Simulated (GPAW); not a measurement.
# 1T-MnS2 monolayer: work function by functional and basis

Aim: the work function of both faces of 1T-MnS2 monolayer, and its spread over functionals and bases.

Calculated with GPAW 26.7.0; GPAW, PAW setups; layer in a repeated cell with vacuum, relaxation of atoms and in-plane cell, in the first sound run; inputs show where later runs differ.

## 1. The starting structure

The cell holds 3 atoms: 2 S and 1 Mn. Cell: a = 3.326 Å, b = 3.326 Å, c = 20.608 Å, α = 90.0°, β = 90.0°, γ = 120.0°. Vacuum lies along c.

## 2. Relaxing the atoms

The atoms are relaxed first, since the surface dipole, and with it the work function, follows the positions of the outer layers.

File run.py:

```python
import json
import numpy as np
from ase import Atoms
from ase.filters import FrechetCellFilter
from ase.optimize import BFGS
from gpaw import GPAW, PW

slab = Atoms(
    ['S', 'Mn', 'S'],
    positions=[
        [1.66293, 0.96009, 9.00000],
        [0.00000, 0.00000, 10.30382],
        [-0.00000, 1.92018, 11.60764]],
    cell=[[3.32585, 0.0, 0.0], [-1.66293, 2.88027, 0.0], [0.0, 0.0, 20.6076]],
    pbc=[True, True, True],
    magmoms=[0.0, 4.0, 0.0])

slab.calc = GPAW(mode=PW(600), xc='PBE', kpts={'size': (12, 12, 1), 'gamma': True},
                 occupations={'name': 'fermi-dirac', 'width': 0.05}, nbands='160%',
                 convergence={'density': 1e-05}, maxiter=200,
                 symmetry={'tolerance': 1e-3}, txt='slab.txt')
result = {}
# The in-plane cell is free; stress needs a cell that repeats along all three vectors
path = []
opt = BFGS(FrechetCellFilter(slab, mask=[1, 1, 0, 0, 0, 1]), maxstep=0.2)
opt.attach(lambda: path.append((slab.get_potential_energy(), slab.positions.tolist(), slab.get_forces().tolist())))
result['relaxed'] = bool(opt.run(fmax=0.02, steps=45))
result['path'] = path
result['cell'] = slab.cell.tolist()
print('in-plane lattice', slab.cell.cellpar().round(4)[[0, 1, 5]])
energy = slab.get_potential_energy()
fermi = slab.calc.get_fermi_level()
v = slab.calc.get_electrostatic_potential().mean((0, 1)) - fermi
n = slab.calc.get_pseudo_density().mean((0, 1))
L = slab.cell[2, 2]
z = np.arange(len(v)) * L / len(v)
low, high = slab.positions[:, 2].min(), slab.positions[:, 2].max()
below, above = np.interp([low - 6.8, high + 6.8], z, v)
slopes = [np.interp(x, z, np.gradient(v, z)) for x in (low - 6.8, high + 6.8)]
eps = np.array([[slab.calc.get_eigenvalues(k, s) for k in range(len(slab.calc.get_ibz_k_points()))]
                for s in range(slab.calc.get_number_of_spins())]) - fermi
top, bottom = eps[eps < 0].max(), eps[eps > 0].min()
dipole = slab.get_dipole_moment()[2]
print(f'energy {energy:.4f} eV, Fermi level {fermi:.4f} eV, dipole {dipole:.5f} e A')
print(f'potential 6.8 A off the faces, from the Fermi level: lower {below:.4f} eV, upper {above:.4f} eV')
print(f'slope of the potential there: lower {slopes[0]:.5f}, upper {slopes[1]:.5f} eV/A')
print(f'nearest levels on the mesh: {top:.4f} and {bottom:.4f} eV')
print('magnetic moment', round(slab.get_magnetic_moment(), 3))
result.update(energy=energy, fermi=fermi, dipole=dipole, below=below, above=above, slopes=slopes, edges=[top, bottom],
              z=z.tolist(), v=v.tolist(), n=n.tolist(), positions=slab.positions.tolist(),
              forces=slab.get_forces(apply_constraint=False).tolist(), moments=slab.get_magnetic_moments().tolist())
json.dump(result, open('result.json', 'w'))
```

On the command line:

```
$ OMP_NUM_THREADS=1 OPENBLAS_NUM_THREADS=1 python run.py
```

Log:

```text
Step          Energy          fmax
BFGS:    0      -19.567625        0.341690
BFGS:    1      -19.572426        0.257676
BFGS:    2      -19.579305        0.017776
in-plane lattice [  3.3438   3.3438 120.0001]
energy -19.5764 eV, Fermi level -2.6271 eV, dipole 0.00033 e A
potential 6.8 A off the faces, from the Fermi level: lower 5.7332 eV, upper 5.7318 eV
slope of the potential there: lower 0.00033, upper 0.00030 eV/A
nearest levels on the mesh: -0.0009 and 0.0025 eV
magnetic moment 2.957
```

Run time: 1.7 min. Hardware: 1 thread of AMD EPYC 9R45 (Zen 5), shared host; peak memory 0.49 GiB.

Numbers from this step:

- dipole along the normal: 3.31e-4 e·Å
- levels nearest the Fermi level on the mesh: -8.59e-4, 0.002546 eV from the Fermi level
- site moments: -0.02033, 2.851, -0.02033 μB
- sum of the site moments: 2.811 μB

Table of electrostatic potential energy of an electron (without an applied field's), less the Fermi level, planar mean by z:

```csv
z (Å),"electrostatic potential energy of an electron (without an applied field's), less the Fermi level, planar mean (eV)"
0,5.73
1,5.73
2,5.73
3,5.73
4,5.73
5,5.73
6,5.73
7,5.64
8,3.57
9,-16.7
10,-9.06
11,-6.09
12,-7.08
13,5.10
14,5.70
15,5.73
16,5.73
17,5.73
18,5.73
19,5.73
20,5.73
```

Table of pseudo valence density, planar mean by z:

```csv
z (Å),"pseudo valence density, planar mean (e/Å³)"
5.5,5.2e-5
6.0,2.3e-4
6.5,0.00108
7.0,0.00514
7.5,0.0253
8.0,0.116
8.5,0.333
9.0,0.380
9.5,0.488
10.0,1.19
10.5,1.54
11.0,0.504
11.5,0.409
12.0,0.369
12.5,0.155
13.0,0.0356
13.5,0.00731
14.0,0.00153
14.5,3.3e-4
15.0,7.4e-5
```

Site moment by atom:

```csv
atom,site moment (μB)
S1,-0.02
Mn2,2.85
S3,-0.02
```

The relaxation lowered the energy of the cell by 0.0120 eV (energies extrapolated to zero smearing; the optimiser's log prints free energies). The largest force left on a free atom is 0.0014 eV/Å.

## 3. Plane waves, PBE

With the geometry fixed, the planar mean of the potential gives the vacuum level on each side.

This step: GPAW, PAW setups; slab in vacuum (GPAW 26.7.0).

Edit run.py of step 2 so:

```diff
@@ -3,4 +3,2 @@
 from ase import Atoms
-from ase.filters import FrechetCellFilter
-from ase.optimize import BFGS
 from gpaw import GPAW, PW
@@ -10,22 +8,15 @@
     positions=[
-        [1.66293, 0.96009, 9.00000],
-        [0.00000, 0.00000, 10.30382],
-        [-0.00000, 1.92018, 11.60764]],
-    cell=[[3.32585, 0.0, 0.0], [-1.66293, 2.88027, 0.0], [0.0, 0.0, 20.6076]],
-    pbc=[True, True, True],
+        [1.67188, 0.96526, 9.00000],
+        [-0.00000, -0.00000, 10.32404],
+        [0.00000, 1.93052, 11.64808]],
+    cell=[[3.34375, 0.0, 0.0], [-1.67188, 2.89577, 0.0], [0.0, 0.0, 20.6481]],
+    pbc=[True, True, False],
     magmoms=[0.0, 4.0, 0.0])
 
-slab.calc = GPAW(mode=PW(600), xc='PBE', kpts={'size': (12, 12, 1), 'gamma': True},
+slab.calc = GPAW(mode=PW(400), xc='PBE', kpts={'size': (12, 12, 1), 'gamma': True},
                  occupations={'name': 'fermi-dirac', 'width': 0.05}, nbands='160%',
                  convergence={'density': 1e-05}, maxiter=200,
+                 poissonsolver={'dipolelayer': 'xy'},
                  symmetry={'tolerance': 1e-3}, txt='slab.txt')
 result = {}
-# The in-plane cell is free; stress needs a cell that repeats along all three vectors
-path = []
-opt = BFGS(FrechetCellFilter(slab, mask=[1, 1, 0, 0, 0, 1]), maxstep=0.2)
-opt.attach(lambda: path.append((slab.get_potential_energy(), slab.positions.tolist(), slab.get_forces().tolist())))
-result['relaxed'] = bool(opt.run(fmax=0.02, steps=45))
-result['path'] = path
-result['cell'] = slab.cell.tolist()
-print('in-plane lattice', slab.cell.cellpar().round(4)[[0, 1, 5]])
 energy = slab.get_potential_energy()
```

Log:

```text
energy -19.5421 eV, Fermi level -2.6346 eV, dipole -0.00018 e A
potential 6.8 A off the faces, from the Fermi level: lower 5.7328 eV, upper 5.7360 eV
slope of the potential there: lower 0.00001, upper -0.00001 eV/A
nearest levels on the mesh: -0.0013 and 0.0023 eV
magnetic moment 2.957
```

Wall time 23 s (1 thread); peak memory 0.26 GiB.

This step gave:

```
dipole along the normal                    : -1.82e-4 e·Å
levels nearest the Fermi level on the mesh : -0.001293, 0.002318 eV from the Fermi level
upper work function                        : 5.736 eV
lower work function                        : 5.733 eV
site moments                               : -0.02040, 2.851, -0.02040 μB
sum of the site moments                    : 2.810 μB
```

Table of electrostatic potential energy of an electron (without an applied field's), less the Fermi level, planar mean by z:

z (Å), electrostatic potential energy of an electron (without an applied field's), less the Fermi level, planar mean (eV) and a bar from the least value:
```
      0.0        5.7 ##############################
      0.5        5.7 ##############################
      1.0        5.7 ##############################
      1.5        5.7 ##############################
      2.0        5.7 ##############################
      2.5        5.7 ##############################
      3.0        5.7 ##############################
      3.5        5.7 ##############################
      4.0        5.7 ##############################
      4.5        5.7 ##############################
      5.0        5.7 ##############################
      5.5        5.7 ##############################
      6.0        5.7 ##############################
      6.5        5.7 ##############################
      7.0        5.6 ##############################
      7.5        5.3 #############################
      8.0        3.7 ###########################
      8.5       -3.4 ##################
      9.0      -16.6 
      9.5       -7.3 #############
     10.0       -8.8 ##########
     10.5      -10.6 ########
     11.0       -6.1 ##############
     11.5      -15.2 ##
     12.0       -7.8 ############
     12.5        2.5 ##########################
     13.0        5.1 #############################
     13.5        5.6 ##############################
     14.0        5.7 ##############################
     14.5        5.7 ##############################
     15.0        5.7 ##############################
     15.5        5.7 ##############################
     16.0        5.7 ##############################
     16.5        5.7 ##############################
     17.0        5.7 ##############################
     17.5        5.7 ##############################
     18.0        5.7 ##############################
     18.5        5.7 ##############################
     19.0        5.7 ##############################
     19.5        5.7 ##############################
     20.0        5.7 ##############################
     20.5        5.7 ##############################
```

Table of pseudo valence density, planar mean by z:

```csv
z (Å),"pseudo valence density, planar mean (e/Å³)"
5.5,5.1e-5
6.0,2.2e-4
6.5,0.00104
7.0,0.00498
7.5,0.0235
8.0,0.110
8.5,0.323
9.0,0.374
9.5,0.487
10.0,1.15
10.5,1.56
11.0,0.519
11.5,0.417
12.0,0.368
12.5,0.163
13.0,0.0388
13.5,0.00787
14.0,0.00160
14.5,3.6e-4
15.0,7.9e-5
```

The potential is flat to 9.4e-6 eV/Å where it is read, so the vacuum is wide enough.

## 4. Self-consistent run: xc = "LDA"

The same geometry under LDA, to see how far the functional moves the levels against the vacuum.

Edit run.py of step 3 so:

```diff
@@ -15,3 +15,3 @@
 
-slab.calc = GPAW(mode=PW(400), xc='PBE', kpts={'size': (12, 12, 1), 'gamma': True},
+slab.calc = GPAW(mode=PW(400), xc='LDA', kpts={'size': (12, 12, 1), 'gamma': True},
                  occupations={'name': 'fermi-dirac', 'width': 0.05}, nbands='160%',
```

Log:

```text
energy -21.4734 eV, Fermi level -2.9478 eV, dipole -0.00018 e A
potential 6.8 A off the faces, from the Fermi level: lower 6.0365 eV, upper 6.0398 eV
slope of the potential there: lower 0.00001, upper -0.00001 eV/A
nearest levels on the mesh: -0.0405 and 0.0325 eV
magnetic moment 2.881
```

Wall time 22 s (1 thread); peak memory 0.25 GiB.

Numbers from this step:

```yaml
levels_nearest_the_fermi_level_on_the_mesh: -0.04054, 0.03251 eV from the Fermi level
upper_work_function: 6.040 eV
lower_work_function: 6.037 eV
site_moments: -0.01442, 2.748, -0.01442 μB
sum_of_the_site_moments: 2.719 μB
```

Electrostatic potential energy of an electron (without an applied field's), less the Fermi level, planar mean against z:

```csv
z (Å),"electrostatic potential energy of an electron (without an applied field's), less the Fermi level, planar mean (eV)"
0.0,6.04
0.5,6.04
1.0,6.04
1.5,6.04
2.0,6.04
2.5,6.04
3.0,6.04
3.5,6.04
4.0,6.04
4.5,6.04
5.0,6.04
5.5,6.04
6.0,6.03
6.5,6.02
7.0,5.95
7.5,5.60
8.0,3.95
8.5,-3.12
9.0,-16.3
9.5,-6.87
10.0,-8.33
10.5,-10.1
11.0,-5.67
11.5,-14.9
12.0,-7.48
12.5,2.76
13.0,5.35
13.5,5.90
14.0,6.01
14.5,6.03
15.0,6.04
15.5,6.04
16.0,6.04
16.5,6.04
17.0,6.04
17.5,6.04
18.0,6.04
18.5,6.04
19.0,6.04
19.5,6.04
20.0,6.04
20.5,6.04
```

Pseudo valence density, planar mean against z:

```csv
z (Å),"pseudo valence density, planar mean (e/Å³)"
0.00,0
0.65,0
1.08,0
1.72,0
2.15,0
2.80,0
3.23,0
3.87,0
4.52,2.6e-6
4.95,8.9e-6
5.59,6.2e-5
6.02,2.3e-4
6.67,0.00170
7.10,0.00659
7.74,0.0500
8.39,0.274
8.82,0.374
9.46,0.479
9.89,0.829
10.54,1.49
10.97,0.526
11.61,0.375
12.04,0.365
12.69,0.0951
13.34,0.0130
13.77,0.00334
14.41,4.4e-4
14.84,1.2e-4
15.49,1.7e-5
15.92,4.8e-6
16.56,0
17.21,0
17.64,0
18.28,0
18.71,0
19.36,0
19.79,0
20.43,0
```

Site moment by atom:

```csv
atom,site moment (μB)
S1,-0.01
Mn2,2.75
S3,-0.01
```

Force by atom:

```csv
atom,x (eV/Å),y (eV/Å),z (eV/Å),size
S1,0.000,0.000,0.666,0.666
Mn2,0.000,0.000,0.000,0.000
S3,0.000,0.000,-0.666,0.666
```

The upper face's work function is 6.040 eV, against 5.736 eV in the first plane-wave PBE run at this geometry.

## 5. OptPBE vdW: xc = "optPBE-vdW"

The same geometry under optPBE-vdW, to see how far the functional moves the levels against the vacuum (the van der Waals functionals take revPBE setups).

Edit run.py of step 4 so:

```diff
@@ -15,3 +15,3 @@
 
-slab.calc = GPAW(mode=PW(400), xc='LDA', kpts={'size': (12, 12, 1), 'gamma': True},
+slab.calc = GPAW(mode=PW(400), xc='optPBE-vdW', kpts={'size': (12, 12, 1), 'gamma': True},
                  occupations={'name': 'fermi-dirac', 'width': 0.05}, nbands='160%',
```

Log:

```text
energy -39.3687 eV, Fermi level -2.8479 eV, dipole -0.00018 e A
potential 6.8 A off the faces, from the Fermi level: lower 5.9909 eV, upper 5.9942 eV
slope of the potential there: lower 0.00001, upper -0.00001 eV/A
nearest levels on the mesh: -0.0029 and 0.0107 eV
magnetic moment 2.951
```

Wall time 29 s (1 thread); peak memory 0.39 GiB.

This step gave:

```
levels nearest the Fermi level on the mesh : -0.002941, 0.01073 eV from the Fermi level
upper work function                        : 5.994 eV
lower work function                        : 5.991 eV
site moments                               : -0.01466, 2.832, -0.01466 μB
sum of the site moments                    : 2.803 μB
```

The upper face's work function is 5.994 eV, against 5.736 eV in the first plane-wave PBE run at this geometry.

## 6. Self-consistent run: xc = "revPBE"

The same geometry under revPBE, to see how far the functional moves the levels against the vacuum.

Edit run.py of step 5 so:

```diff
@@ -15,3 +15,3 @@
 
-slab.calc = GPAW(mode=PW(400), xc='optPBE-vdW', kpts={'size': (12, 12, 1), 'gamma': True},
+slab.calc = GPAW(mode=PW(400), xc='revPBE', kpts={'size': (12, 12, 1), 'gamma': True},
                  occupations={'name': 'fermi-dirac', 'width': 0.05}, nbands='160%',
```

Log:

```text
energy -18.6672 eV, Fermi level -2.5303 eV, dipole -0.00018 e A
potential 6.8 A off the faces, from the Fermi level: lower 5.6232 eV, upper 5.6265 eV
slope of the potential there: lower 0.00001, upper -0.00001 eV/A
nearest levels on the mesh: -0.0198 and 0.0282 eV
magnetic moment 2.969
```

Wall time 23 s (1 thread); peak memory 0.26 GiB.

Numbers from this step:

```
levels nearest the Fermi level on the mesh : -0.01983, 0.02822 eV from the Fermi level
upper work function                        : 5.626 eV
lower work function                        : 5.623 eV
site moments                               : -0.02629, 2.883, -0.02629 μB
sum of the site moments                    : 2.830 μB
```

The electrostatic potential energy of an electron (without an applied field's), less the Fermi level, planar mean by z:

```csv
z (Å),"electrostatic potential energy of an electron (without an applied field's), less the Fermi level, planar mean (eV)"
0.0,5.62
0.5,5.62
1.0,5.62
1.5,5.62
2.0,5.62
2.5,5.62
3.0,5.62
3.5,5.62
4.0,5.62
4.5,5.62
5.0,5.62
5.5,5.62
6.0,5.62
6.5,5.60
7.0,5.53
7.5,5.20
8.0,3.60
8.5,-3.46
9.0,-16.7
9.5,-7.35
10.0,-8.89
10.5,-10.7
11.0,-6.19
11.5,-15.3
12.0,-7.83
12.5,2.42
13.0,4.96
13.5,5.48
14.0,5.60
14.5,5.62
15.0,5.62
15.5,5.63
16.0,5.63
16.5,5.63
17.0,5.63
17.5,5.63
18.0,5.63
18.5,5.63
19.0,5.63
19.5,5.63
20.0,5.63
20.5,5.63
```

The upper face's work function is 5.626 eV, against 5.736 eV in the first plane-wave PBE run at this geometry.

## 7. Self-consistent run: xc = "vdW-DF2"

The same geometry under vdW-DF2, to see how far the functional moves the levels against the vacuum (the van der Waals functionals take revPBE setups).

Edit run.py of step 6 so:

```diff
@@ -15,3 +15,3 @@
 
-slab.calc = GPAW(mode=PW(400), xc='revPBE', kpts={'size': (12, 12, 1), 'gamma': True},
+slab.calc = GPAW(mode=PW(400), xc='vdW-DF2', kpts={'size': (12, 12, 1), 'gamma': True},
                  occupations={'name': 'fermi-dirac', 'width': 0.05}, nbands='160%',
```

Log:

```text
energy -121.2044 eV, Fermi level -2.9985 eV, dipole -0.00018 e A
potential 6.8 A off the faces, from the Fermi level: lower 6.1786 eV, upper 6.1818 eV
slope of the potential there: lower 0.00001, upper -0.00001 eV/A
nearest levels on the mesh: -0.0057 and 0.0136 eV
magnetic moment 2.947
```

Wall time 28 s (1 thread); peak memory 0.39 GiB.

This step gave:

- levels nearest the Fermi level on the mesh: -0.005729, 0.01360 eV from the Fermi level
- upper work function: 6.182 eV
- lower work function: 6.179 eV
- site moments: 0.006326, 2.764, 0.006326 μB
- sum of the site moments: 2.776 μB

The upper face's work function is 6.182 eV, against 5.736 eV in the first plane-wave PBE run at this geometry.

## 8. Self-consistent run: xc = "RPBE"

The same geometry under RPBE, to see how far the functional moves the levels against the vacuum.

Edit run.py of step 7 so:

```diff
@@ -15,3 +15,3 @@
 
-slab.calc = GPAW(mode=PW(400), xc='vdW-DF2', kpts={'size': (12, 12, 1), 'gamma': True},
+slab.calc = GPAW(mode=PW(400), xc='RPBE', kpts={'size': (12, 12, 1), 'gamma': True},
                  occupations={'name': 'fermi-dirac', 'width': 0.05}, nbands='160%',
```

Log:

```text
energy -18.5341 eV, Fermi level -2.5207 eV, dipole -0.00018 e A
potential 6.8 A off the faces, from the Fermi level: lower 5.6214 eV, upper 5.6246 eV
slope of the potential there: lower 0.00001, upper -0.00001 eV/A
nearest levels on the mesh: -0.0277 and 0.0368 eV
magnetic moment 2.973
```

The job ended after 23 s (1 thread; peak memory 0.26 GiB).

This step gave:

- levels nearest the Fermi level on the mesh: -0.02767, 0.03685 eV from the Fermi level
- upper work function: 5.625 eV
- lower work function: 5.621 eV
- site moments: -0.02835, 2.894, -0.02835 μB
- sum of the site moments: 2.837 μB

Electrostatic potential energy of an electron (without an applied field's), less the Fermi level, planar mean against z:

```csv
z (Å),"electrostatic potential energy of an electron (without an applied field's), less the Fermi level, planar mean (eV)"
0.0,5.62
0.5,5.62
1.0,5.62
1.5,5.62
2.0,5.62
2.5,5.62
3.0,5.62
3.5,5.62
4.0,5.62
4.5,5.62
5.0,5.62
5.5,5.62
6.0,5.62
6.5,5.60
7.0,5.53
7.5,5.19
8.0,3.58
8.5,-3.48
9.0,-16.7
9.5,-7.39
10.0,-8.93
10.5,-10.8
11.0,-6.23
11.5,-15.3
12.0,-7.86
12.5,2.40
13.0,4.95
13.5,5.48
14.0,5.59
14.5,5.62
15.0,5.62
15.5,5.62
16.0,5.62
16.5,5.62
17.0,5.62
17.5,5.62
18.0,5.62
18.5,5.62
19.0,5.62
19.5,5.62
20.0,5.62
20.5,5.62
```

The upper face's work function is 5.625 eV, against 5.736 eV in the first plane-wave PBE run at this geometry.

[end of part 1 of 2]

[Logs are printed without paths, hosts, clocks, repeated set-up lines and the standing remarks that a program may print on its own settings, such as how far it seeks lower states.]

[Hosts, paths, dates, database ids (printed as entryN), source tags and the programs' standing remarks are cut or masked in the printed files.]
